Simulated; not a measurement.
## CN on Hf(0001): change of the work function

Aim: the work function of Hf(0001) at several coverages of CN (fcc site), and the dipole that each adsorbate carries.

Program: an electronic-structure code. Level of theory: plane-wave DFT, PBE, built-in PAW, in the first sound run; inputs show where later runs differ. Results are calculated unless marked as measured.

### 1. Starting point

The cell holds 4 atoms: 4 Hf. Its edges and angles: a = 3.200 Å, b = 3.200 Å, c = 25.594 Å, α = 90.0°, β = 90.0°, γ = 60.0°. Vacuum lies along c.

### 2. The clean slab

The bare slab comes first, as the zero from which every change is counted. The two lowest layers are held at bulk places and the upper ones relax. The dipole correction removes the false field that a one-sided slab makes across the periodic vacuum, so each face gets a flat vacuum level of its own.

The input, input.yaml:

```yaml
crystal:
  lattice:
    - [3.2, 0.0, 0.0]
    - [1.6, 2.7712812921, 0.0]
    - [0.0, 0.0, 25.5936]
  atoms:
    - { symbol: Hf, position: [0.6666666667, 0.6666666667, 0.3516504126] }
    - { symbol: Hf, position: [0.0, 0.0, 0.4505501375] }
    - { symbol: Hf, position: [0.6666666667, 0.6666666667, 0.5494498625] }
    - { symbol: Hf, position: [0.0, 0.0, 0.6483495874] }
kpoints:
  mp_grid: { grid: [11, 11, 1] }
hamiltonian:
  xc: pbe
scf:
  occupations: { method: fermi_dirac, width: 0.1 }
  convergence: { dr2_threshold: 1.0e-08 }
efield:
  axis: 3
  dipole_correction: true
  ramp_position: 0.97
  ramp_width: 0.06
relax:
  f_tol: 0.02
  max_steps: 60
  constraints: [{ sites: [0, 1] }]
output:
  write_potential: true
  write_density: true
  volumetric_format: npy
```

Command:

```
$ dft run input.yaml --threads 4 --pin off --max-ram 12288MiB --backend cpu --events-out ev --progress --plain --runs-dir out
```

Numbers of over 12 decimals in the logs are rounded to 6 here.

The program printed:

```text
Engine: dft, aarch64-unknown-linux-gnu
Pseudopotentials: kind: paw
Pseudopotential: Hf, paw, valence charge 26, recommended cutoff 420 eV (normal), Hf.paw
Functional definition: PBE
  parameter kappa = 0.804
  parameter beta = 0.066725
  exchange = pbe_x(kappa = kappa, mu = beta*pi^2/3)
  correlation = pbe_c(beta = beta)
Crystal: 4 atoms, lattice volume = 226.967 Å³
Basis set: ecut = 420 eV, 4501 PW (Γ), exchange–correlation on 48×48×360 points (8 copies of the dense FFT grid, shifted against one another)
Bands: 63, of which v1, the nominal top of the filled ones, is band 52 counted from 1 (51 counted from 0)
Symmetry: 6 space group operations
k-points: 16 of 121 (time reversal used)
Non-local potential: Hf, projectors of the file, l = 0: 3, l = 1: 2, l = 2: 2, l = 3: 3
PAW form: soft (Blöchl's): semilocal exchange-correlation on the pseudo side does not see the compensation charge
PAW one-centre angular grid: Hf, 590 points (default); XC on 64 Gauss nodes
Initial density: superposition of atomic densities (neutral atoms: chi_scale 0, normalization atom), corrected by the library's trained network
Initial wavefunctions: pseudopotential atomic-orbital guess
Functional: x = pbe(κ = 0.804, μ = 0.219515), c = pbe(β = 0.066725)
SCF iter   1: F=—  HF=-62883.574451 eV  |F-HF|=—  |Δ(HF+E_count)|=         —  Δρ=6.82e-3  dr2=2.39e0  ethr=1.77e-3  p=0.000 e·Å  D=2.71e-14 V/Å  ΔV_dip=-0.00 eV  dr2_dipole=3.79e-8  V_vac-E_F(+/−)=4.47/4.47 eV  ⟨swp⟩=5.6  Hψ=3317  notcnv=0
efield: sawtooth ramp at fractional position 0.9700 (set: `efield.ramp_position`, or a place that a band, a saddle search or an elastic batch's reference lends), width 0.0600; the density the first Hamiltonian is built on has a dipole p = 0.000 e·Å; the dipole correction subtracts the counter field D = 2.71e-14 V/Å, which shifts the + side's vacuum level by -0.00 eV against the − side's; the planar-averaged density in the ramp window peaks in size at 2.6e-5 e/Å³
preconditioner: auto → LDOS  [metal: Δε(μ)=0.006 eV  Ē_g=17.072 eV  σ=0.100 eV  W_gap=0.01  n_scr=60 (ndim 8)  ℏωp=24.1 eV  f_vac=0.553  D(μ)=6.17/eV (n_scr^D=18)  β→1.0]
SCF iter   2: F=—  HF=-62883.514081 eV  |F-HF|=—  |Δ(HF+E_count)|=   6.04e-2  Δρ=2.19e-3  dr2=7.60e-2  ethr=1.77e-3  p=0.000 e·Å  D=1.47e-5 V/Å  ΔV_dip=-0.00 eV  dr2_dipole=5.66e-12  V_vac-E_F(+/−)=4.34/4.34 eV  ⟨swp⟩=2.0  Hψ=1289  notcnv=0  defer=5
SCF iter   3: F=—  HF=-62883.510506 eV  |F-HF|=—  |Δ(HF+E_count)|=   3.58e-3  Δρ=1.22e-3  dr2=1.60e-2  ethr=7.30e-5  p=0.000 e·Å  D=4.09e-6 V/Å  ΔV_dip=-0.00 eV  dr2_dipole=1.49e-7  V_vac-E_F(+/−)=4.38/4.38 eV  ⟨swp⟩=2.0  Hψ=1942  notcnv=0  defer=5
SCF iter   4: F=—  HF=-62883.509395 eV  |F-HF|=—  |Δ(HF+E_count)|=   1.11e-3  Δρ=2.67e-4  dr2=6.74e-4  ethr=1.53e-5  p=0.000 e·Å  D=3.10e-6 V/Å  ΔV_dip=-0.00 eV  dr2_dipole=4.57e-10  V_vac-E_F(+/−)=4.37/4.37 eV  ⟨swp⟩=2.0  Hψ=1672  notcnv=0  defer=5
SCF iter   5: F=—  HF=-62883.509531 eV  |F-HF|=—  |Δ(HF+E_count)|=   1.36e-4  Δρ=1.05e-4  dr2=3.85e-5  ethr=6.48e-7  p=0.000 e·Å  D=1.82e-6 V/Å  ΔV_dip=-0.00 eV  dr2_dipole=8.18e-9  V_vac-E_F(+/−)=4.36/4.36 eV  ⟨swp⟩=2.1  Hψ=1291  notcnv=0  defer=5
SCF iter   6: F=—  HF=-62883.509591 eV  |F-HF|=—  |Δ(HF+E_count)|=   6.07e-5  Δρ=4.11e-5  dr2=4.31e-6  ethr=3.70e-8  p=0.000 e·Å  D=1.04e-6 V/Å  ΔV_dip=-0.00 eV  dr2_dipole=9.08e-9  V_vac-E_F(+/−)=4.36/4.36 eV  ⟨swp⟩=2.1  Hψ=1718  notcnv=0  defer=5
SCF iter   7: F=—  HF=-62883.509464 eV  |F-HF|=—  |Δ(HF+E_count)|=   1.28e-4  Δρ=1.45e-5  dr2=7.16e-7  ethr=4.14e-9  p=0.000 e·Å  D=5.65e-7 V/Å  ΔV_dip=-0.00 eV  dr2_dipole=1.06e-9  V_vac-E_F(+/−)=4.36/4.36 eV  ⟨swp⟩=2.2  Hψ=1801  notcnv=0  defer=5
SCF iter   8: F=—  HF=-62883.509465 eV  |F-HF|=—  |Δ(HF+E_count)|=   1.42e-6  Δρ=6.17e-6  dr2=9.06e-8  ethr=6.89e-10  p=0.000 e·Å  D=3.12e-7 V/Å  ΔV_dip=-0.00 eV  dr2_dipole=1.83e-10  V_vac-E_F(+/−)=4.36/4.36 eV  ⟨swp⟩=2.2  Hψ=1740  notcnv=0  defer=5
SCF iter   9: F=-62883.509465 eV  HF=-62883.509465 eV  |F-HF|=6.25e-8  |Δ(HF+E_count)|=   2.83e-7  Δρ=1.96e-6  dr2=9.70e-9  ethr=9.62e-12  p=0.000 e·Å  D=1.90e-7 V/Å  ΔV_dip=-0.00 eV  dr2_dipole=3.05e-13  V_vac-E_F(+/−)=4.36/4.36 eV  ⟨swp⟩=8.9  Hψ=8824  notcnv=0
SCF 1 converged in 9 iterations: F = -62883.509465 eV  dr2 = 9.70e-9
  greatest PAW one-centre occupation: 0.999 electrons in one spin orbital (limit 2), on the Hf atom at site 0 (counted from 0), in its partial waves of l = 0
relax step   1: F+E_penalty+E_count = -62883.50946546 eV  Δ(F+E_penalty+E_count) = +0.000e0 eV  max|allowed force component| = 8.358e-1 eV/Å  Δτ_max = 0.0000 Å  (9 SCF iters, accepted)
Initial density: handed on by an earlier stage of this run
Initial wavefunctions: those handed on with the density
SCF iter   1: F=—  HF=-62883.673841 eV  |F-HF|=—  |Δ(HF+E_count)|=         —  Δρ=9.47e-3  dr2=3.44e0  ethr=3.10e-3  p=0.000 e·Å  D=1.91e-7 V/Å  ΔV_dip=-0.00 eV  dr2_dipole=7.16e-1  V_vac-E_F(+/−)=4.38/4.38 eV  ⟨swp⟩=4.1  Hψ=2096  notcnv=0  defer=4
efield: sawtooth ramp at fractional position 0.9700 (set: `efield.ramp_position`, or a place that a band, a saddle search or an elastic batch's reference lends), width 0.0600; the density the first Hamiltonian is built on has a dipole p = 0.000 e·Å; the dipole correction subtracts the counter field D = 1.91e-7 V/Å, which shifts the + side's vacuum level by -0.00 eV against the − side's; the planar-averaged density in the ramp window peaks in size at 1.4e-7 e/Å³
preconditioner: auto → LDOS  [metal: Δε(μ)=0.022 eV  Ē_g=17.085 eV  σ=0.100 eV  W_gap=0.05  n_scr=60 (ndim 8)  ℏωp=24.1 eV  f_vac=0.556  D(μ)=5.09/eV (n_scr^D=16)  β→1.0]
SCF iter   2: F=—  HF=-62883.541880 eV  |F-HF|=—  |Δ(HF+E_count)|=   1.32e-1  Δρ=6.16e-3  dr2=4.56e-1  ethr=3.10e-3  p=0.010 e·Å  D=7.86e-3 V/Å  ΔV_dip=-0.20 eV  dr2_dipole=2.07e-2  V_vac-E_F(+/−)=4.17/4.37 eV  ⟨swp⟩=2.6  Hψ=1453  notcnv=0  defer=8
SCF iter   3: F=—  HF=-62883.509828 eV  |F-HF|=—  |Δ(HF+E_count)|=   3.21e-2  Δρ=2.74e-3  dr2=4.58e-2  ethr=4.38e-4  p=0.006 e·Å  D=4.73e-3 V/Å  ΔV_dip=-0.12 eV  dr2_dipole=2.12e-6  V_vac-E_F(+/−)=4.26/4.38 eV  ⟨swp⟩=3.1  Hψ=2017  notcnv=0  defer=8
SCF iter   4: F=—  HF=-62883.501327 eV  |F-HF|=—  |Δ(HF+E_count)|=   8.50e-3  Δρ=6.01e-4  dr2=1.43e-3  ethr=4.40e-5  p=0.007 e·Å  D=5.80e-3 V/Å  ΔV_dip=-0.15 eV  dr2_dipole=7.90e-7  V_vac-E_F(+/−)=4.23/4.38 eV  ⟨swp⟩=2.0  Hψ=1900  notcnv=0  defer=8
[...]
SCF iter   5: F=—  HF=-62883.571194 eV  |F-HF|=—  |Δ(HF+E_count)|=   1.86e-5  Δρ=1.70e-4  dr2=1.55e-4  ethr=1.05e-6  p=0.003 e·Å  D=2.09e-3 V/Å  ΔV_dip=-0.05 eV  dr2_dipole=1.65e-5  V_vac-E_F(+/−)=4.33/4.38 eV  ⟨swp⟩=2.0  Hψ=1542  notcnv=0  defer=7
SCF iter   6: F=—  HF=-62883.571188 eV  |F-HF|=—  |Δ(HF+E_count)|=   6.25e-6  Δρ=5.09e-5  dr2=1.40e-5  ethr=1.49e-7  p=0.002 e·Å  D=1.74e-3 V/Å  ΔV_dip=-0.04 eV  dr2_dipole=6.27e-6  V_vac-E_F(+/−)=4.33/4.38 eV  ⟨swp⟩=2.0  Hψ=1827  notcnv=0  defer=7
SCF iter   7: F=—  HF=-62883.571179 eV  |F-HF|=—  |Δ(HF+E_count)|=   8.87e-6  Δρ=1.67e-5  dr2=6.22e-7  ethr=1.34e-8  p=0.002 e·Å  D=1.60e-3 V/Å  ΔV_dip=-0.04 eV  dr2_dipole=4.48e-8  V_vac-E_F(+/−)=4.34/4.38 eV  ⟨swp⟩=2.0  Hψ=1860  notcnv=0  defer=7
SCF iter   8: F=—  HF=-62883.571047 eV  |F-HF|=—  |Δ(HF+E_count)|=   1.32e-4  Δρ=6.23e-6  dr2=3.42e-7  ethr=5.98e-10  p=0.002 e·Å  D=1.53e-3 V/Å  ΔV_dip=-0.04 eV  dr2_dipole=1.03e-7  V_vac-E_F(+/−)=4.34/4.38 eV  ⟨swp⟩=2.2  Hψ=1824  notcnv=0  defer=7
SCF iter   9: F=—  HF=-62883.571047 eV  |F-HF|=—  |Δ(HF+E_count)|=   1.20e-7  Δρ=2.08e-6  dr2=4.51e-8  ethr=3.29e-10  p=0.002 e·Å  D=1.51e-3 V/Å  ΔV_dip=-0.04 eV  dr2_dipole=1.20e-8  V_vac-E_F(+/−)=4.34/4.38 eV  ⟨swp⟩=2.8  Hψ=1691  notcnv=0  defer=7
SCF iter  10: F=—  HF=-62883.571047 eV  |F-HF|=—  |Δ(HF+E_count)|=   2.07e-8  Δρ=8.34e-7  dr2=1.41e-8  ethr=9.62e-12  p=0.002 e·Å  D=1.50e-3 V/Å  ΔV_dip=-0.04 eV  dr2_dipole=4.73e-9  V_vac-E_F(+/−)=4.34/4.38 eV  ⟨swp⟩=10.4  Hψ=8240  notcnv=0
SCF iter  11: F=-62883.571047 eV  HF=-62883.571047 eV  |F-HF|=4.37e-11  |Δ(HF+E_count)|=   3.38e-9  Δρ=3.42e-7  dr2=1.06e-9  ethr=9.62e-12  p=0.002 e·Å  D=1.49e-3 V/Å  ΔV_dip=-0.04 eV  dr2_dipole=1.58e-10  V_vac-E_F(+/−)=4.34/4.38 eV  ⟨swp⟩=9.3  Hψ=7161  notcnv=0
SCF 3 converged in 11 iterations: F = -62883.571047 eV  dr2 = 1.06e-9
relax step   3: F+E_penalty+E_count = -62883.57104734 eV  Δ(F+E_penalty+E_count) = -6.158e-2 eV  max|allowed force component| = 1.698e-1 eV/Å  Δτ_max = 0.0942 Å  (11 SCF iters, accepted)
[...]
relax step   4: F+E_penalty+E_count = -62883.57293000 eV  Δ(F+E_penalty+E_count) = -1.883e-3 eV  max|allowed force component| = 5.017e-2 eV/Å  Δτ_max = 0.0184 Å  (8 SCF iters, accepted)
SCF iter   1: F=—  HF=-62883.573450 eV  |F-HF|=—  |Δ(HF+E_count)|=         —  Δρ=3.48e-4  dr2=2.57e-3  ethr=4.20e-5  p=0.003 e·Å  D=2.28e-3 V/Å  ΔV_dip=-0.06 eV  dr2_dipole=4.50e-5  V_vac-E_F(+/−)=4.32/4.38 eV  ⟨swp⟩=2.0  Hψ=1415  notcnv=0  defer=8
efield: sawtooth ramp at fractional position 0.9700 (set: `efield.ramp_position`, or a place that a band, a saddle search or an elastic batch's reference lends), width 0.0600; the density the first Hamiltonian is built on has a dipole p = 0.003 e·Å; the dipole correction subtracts the counter field D = 2.28e-3 V/Å, which shifts the + side's vacuum level by -0.06 eV against the − side's; the planar-averaged density in the ramp window peaks in size at 1.6e-7 e/Å³
preconditioner: auto → LDOS  [metal: Δε(μ)=0.044 eV  Ē_g=17.042 eV  σ=0.100 eV  W_gap=0.11  n_scr=60 (ndim 8)  ℏωp=24.1 eV  f_vac=0.554  D(μ)=5.60/eV (n_scr^D=16)  β→1.0]
SCF iter   2: F=—  HF=-62883.573323 eV  |F-HF|=—  |Δ(HF+E_count)|=   1.27e-4  Δρ=1.90e-4  dr2=4.66e-4  ethr=2.47e-6  p=0.002 e·Å  D=1.91e-3 V/Å  ΔV_dip=-0.05 eV  dr2_dipole=4.69e-7  V_vac-E_F(+/−)=4.33/4.38 eV  ⟨swp⟩=2.0  Hψ=1285  notcnv=0  defer=8
SCF iter   3: F=—  HF=-62883.573299 eV  |F-HF|=—  |Δ(HF+E_count)|=   2.42e-5  Δρ=8.00e-5  dr2=3.31e-5  ethr=4.48e-7  p=0.003 e·Å  D=2.07e-3 V/Å  ΔV_dip=-0.05 eV  dr2_dipole=2.71e-7  V_vac-E_F(+/−)=4.33/4.38 eV  ⟨swp⟩=2.0  Hψ=1759  notcnv=0  defer=8
SCF iter   4: F=—  HF=-62883.573284 eV  |F-HF|=—  |Δ(HF+E_count)|=   1.49e-5  Δρ=2.39e-5  dr2=6.61e-6  ethr=3.18e-8  p=0.003 e·Å  D=2.05e-3 V/Å  ΔV_dip=-0.05 eV  dr2_dipole=2.25e-6  V_vac-E_F(+/−)=4.33/4.38 eV  ⟨swp⟩=2.1  Hψ=1761  notcnv=0  defer=8
SCF iter   5: F=—  HF=-62883.573153 eV  |F-HF|=—  |Δ(HF+E_count)|=   1.31e-4  Δρ=8.24e-6  dr2=2.51e-7  ethr=6.36e-9  p=0.003 e·Å  D=2.05e-3 V/Å  ΔV_dip=-0.05 eV  dr2_dipole=6.39e-9  V_vac-E_F(+/−)=4.33/4.38 eV  ⟨swp⟩=2.0  Hψ=1455  notcnv=0  defer=8
SCF iter   6: F=—  HF=-62883.573153 eV  |F-HF|=—  |Δ(HF+E_count)|=   8.35e-8  Δρ=2.82e-6  dr2=4.06e-8  ethr=2.42e-10  p=0.003 e·Å  D=2.06e-3 V/Å  ΔV_dip=-0.05 eV  dr2_dipole=3.63e-9  V_vac-E_F(+/−)=4.33/4.38 eV  ⟨swp⟩=2.0  Hψ=1778  notcnv=0  defer=8
SCF iter   7: F=-62883.573153 eV  HF=-62883.573153 eV  |F-HF|=2.34e-9  |Δ(HF+E_count)|=   3.06e-8  Δρ=1.25e-6  dr2=9.69e-9  ethr=9.62e-12  p=0.003 e·Å  D=2.07e-3 V/Å  ΔV_dip=-0.05 eV  dr2_dipole=2.98e-10  V_vac-E_F(+/−)=4.33/4.38 eV  ⟨swp⟩=10.6  Hψ=8264  notcnv=0
SCF 5 converged in 7 iterations: F = -62883.573153 eV  dr2 = 9.69e-9
relax step   5: F+E_penalty+E_count = -62883.57315347 eV  Δ(F+E_penalty+E_count) = -2.235e-4 eV  max|allowed force component| = 1.351e-3 eV/Å  Δτ_max = 0.0095 Å  (7 SCF iters, accepted)
NSCF: frozen V_eff on 16 k-points
the band table was solved once a step of the walk had ended and its energy, with any forces and stress, was formed, with the checks that follow a solve (4428 applications of the Hamiltonian). They found nothing against the state; the energy, forces and stress were not computed again (output.eigenvalues in the input reference)
SCF converged after 7 iterations
Free energy (F): -62883.573153 eV
Harris-Foulkes:  -62883.573153 eV  (|F-HF|=2.34e-9)
Internal energy: -62883.389085 eV  (E = F + TS)
E sigma→0 (E₀):  -62883.481119 eV
Entropy (-TS):   -0.184069 eV (-46.017 meV/atom)
Fermi energy:    5.323269 eV
Dipole field:    D = 0.002088 V/Å  (p = 0.002619 e·Å, saw-weighted, corrected)
Work function:   Φ+ = 4.3260 eV   Φ− = 4.3795 eV
Levels:          The Fermi level and band energies are counted from a zero that moves with the ramp; work functions are not
--- Per-component energies (eV) ---
  E_band       = -1375.169843
  E_kinetic    = 1692.834671
  E_local      = -197969.437605  (includes V_loc(G=0)·N_el)
  E_nonlocal   = -4977.790691
  E_hartree    = 97625.643368
  E_xc         = -1197.754592
  E_vxc        = -1061.048896  (∫ρ·V_xc dr)
  E_paw        = -27710.420866  (= ΣΔE_a)
  E_vpaw       = 5689.024415  (= ΣTr[D̂ρ^β])
  E_aug_tail   = -0.000005  (compensation charges beyond the density's cutoff)
  E_efield     = 0.000003  (sawtooth field / dipole correction)
  E_vefield    = -0.003801  (∫n·V_field dr)
  E_ewald      = 69653.536633
  E_smearing   = -0.184069  (= −TS)
  E_closure    = -0.000000  (closes the sum)
  Σ components = -62883.573153   (vs F -62883.573153, Δ=0.00e0)
--- Forces (eV/Å), atoms counted from 1 ---
  atom   1  Hf     0.00000000     0.00000000     0.67142789
  atom   2  Hf     0.00000000    -0.00000000    -0.66923918
  atom   3  Hf     0.00000000     0.00000000    -0.00085103
  atom   4  Hf     0.00000000    -0.00000000    -0.00135140
  max |Σ_I F_I| component: 1.37e-5 eV/Å
--- Band table (eV; the first three rows and the last of 16) ---
  k-point 0: bands = [... 48 lower, 5.0669, 5.3452, 5.7511, 6.0529, 6.4006, 6.4006, 6.5016, 6.5016, ... 7 higher]
  k-point 1: bands = [... 48 lower, 4.9668, 5.2758, 5.5657, 5.9161, 6.1800, 6.2076, 6.5476, 6.5874, ... 7 higher]
  k-point 2: bands = [... 48 lower, 4.6142, 4.9242, 5.1115, 5.5013, 5.6469, 5.9879, 6.3497, 6.6234, ... 7 higher]
  k-point 15: bands = [... 48 lower, 3.9609, 4.3125, 4.4049, 5.1184, 5.2976, 5.5741, 5.5876, 5.7969, ... 7 higher]
--- Relaxed structure (5 steps of the walk, 4 accepted, 0 SCFs on fresh bases) ---
  F+E_penalty+E_count = -62883.57315347 eV   max|allowed force component| = 1.351e-3 eV/Å
  atoms:
    - { symbol: Hf, position: [0.666667, 0.666667, 0.3516504126] }
    - { symbol: Hf, position: [0.0, 0.0, 0.4505501375] }
    - { symbol: Hf, position: [0.666667, 0.666667, 0.553816] }
    - { symbol: Hf, position: [0, 0, 0.646723] }
```

It took 27 s on 4 threads of Arm Neoverse V2, shared host; peak memory 0.68 GiB; 1.7 min of CPU time.

Relaxation path:

```tsv
step	energy less that of the first step (eV)	largest force component (eV/Å)
1	0.0000	0.8358
2	0.0080	1.1587
3	-0.0616	0.1698
4	-0.0635	0.0502
5	-0.0637	0.0014
```

Relaxation step 2 was tried and not accepted.

The run keeps the 6 symmetry operations that it works with, so distortions that break them were not tested.

The atoms that moved most (Å):

```tsv
atom	dx	dy	dz	length
Hf3	0.000	0.000	0.112	0.112
Hf4	0.000	0.000	-0.042	0.042
```

The relaxed structure:

```cif
data_structure
_symmetry_space_group_name_H-M 'P 1'
_symmetry_Int_Tables_number 1
_cell_length_a 3.2000
_cell_length_b 3.2000
_cell_length_c 25.5936
_cell_angle_alpha 90.000
_cell_angle_beta 90.000
_cell_angle_gamma 60.000
_cell_volume 226.97
loop_
_atom_site_label
_atom_site_type_symbol
_atom_site_fract_x
_atom_site_fract_y
_atom_site_fract_z
_atom_site_occupancy
Hf1 Hf 0.66667 0.66667 0.35165 1
Hf2 Hf 0.00000 0.00000 0.45055 1
Hf3 Hf 0.66667 0.66667 0.55382 1
Hf4 Hf 0.00000 0.00000 0.64672 1
```

Numbers from this step:

```yaml
energy_at_zero_smearing: -62883.4811 eV
work_function_upper_face: 4.326 eV
work_function_lower_face: 4.379 eV
dipole_along_the_normal: 0.002619 e·Å
step_between_the_vacuum_levels: -0.05344 eV
```

Running mean over 2.5312 Å of the planar mean; the ramp of the sawtooth is left out. The electron's electrostatic potential energy less the Fermi level by z:

z (Å), electron's electrostatic potential energy less the Fermi level (eV) and a bar from the least value:
```
      3.0       4.38 ##############################
      3.5       4.38 ##############################
      4.0       4.38 ##############################
      4.5       4.37 ##############################
      5.0       4.35 ##############################
      5.5       4.29 ##############################
      6.0       4.13 #############################
      6.5       3.64 ############################
      7.0       2.31 #########################
      7.5      -0.57 ##################
      8.0      -4.04 ##########
      8.5      -6.60 ####
      9.0      -7.40 ##
      9.5      -7.41 ##
     10.0      -7.30 ##
     10.5      -7.25 ##
     11.0      -7.26 ##
     11.5      -7.25 ##
     12.0      -7.07 ###
     12.5      -6.73 ####
     13.0      -6.67 ####
     13.5      -6.89 ###
     14.0      -7.23 ##
     14.5      -7.58 #
     15.0      -8.07 
     15.5      -8.21 
     16.0      -7.96 #
     16.5      -7.55 ##
     17.0      -6.75 ###
     17.5      -4.39 #########
     18.0      -0.95 #################
     18.5       2.05 ########################
     19.0       3.51 ############################
     19.5       4.05 #############################
     20.0       4.23 ##############################
     20.5       4.30 ##############################
     21.0       4.32 ##############################
     21.5       4.32 ##############################
     22.0       4.33 ##############################
     22.5       4.33 ##############################
```

The relaxation took 5 steps and lowered the energy by 0.064 eV; the largest force on the free atoms ends at 0.0014 eV/Å.

The work function of the upper face is 4.33 eV.

(Part 1 of 5 ends here.)

[Logs are printed without paths, hosts, clocks, repeated set-up lines and the standing remarks that a program may print on its own settings, such as how far it seeks lower states.]

[Hosts, paths, dates, database ids (printed as entryN), source tags and the programs' standing remarks are cut or masked in the printed files.]

[Maps of the electrostatic potential energy from the program leave out the sawtooth potential of an applied field or a dipole correction, so their vacuum need not be flat; planar profiles and work functions include it.]
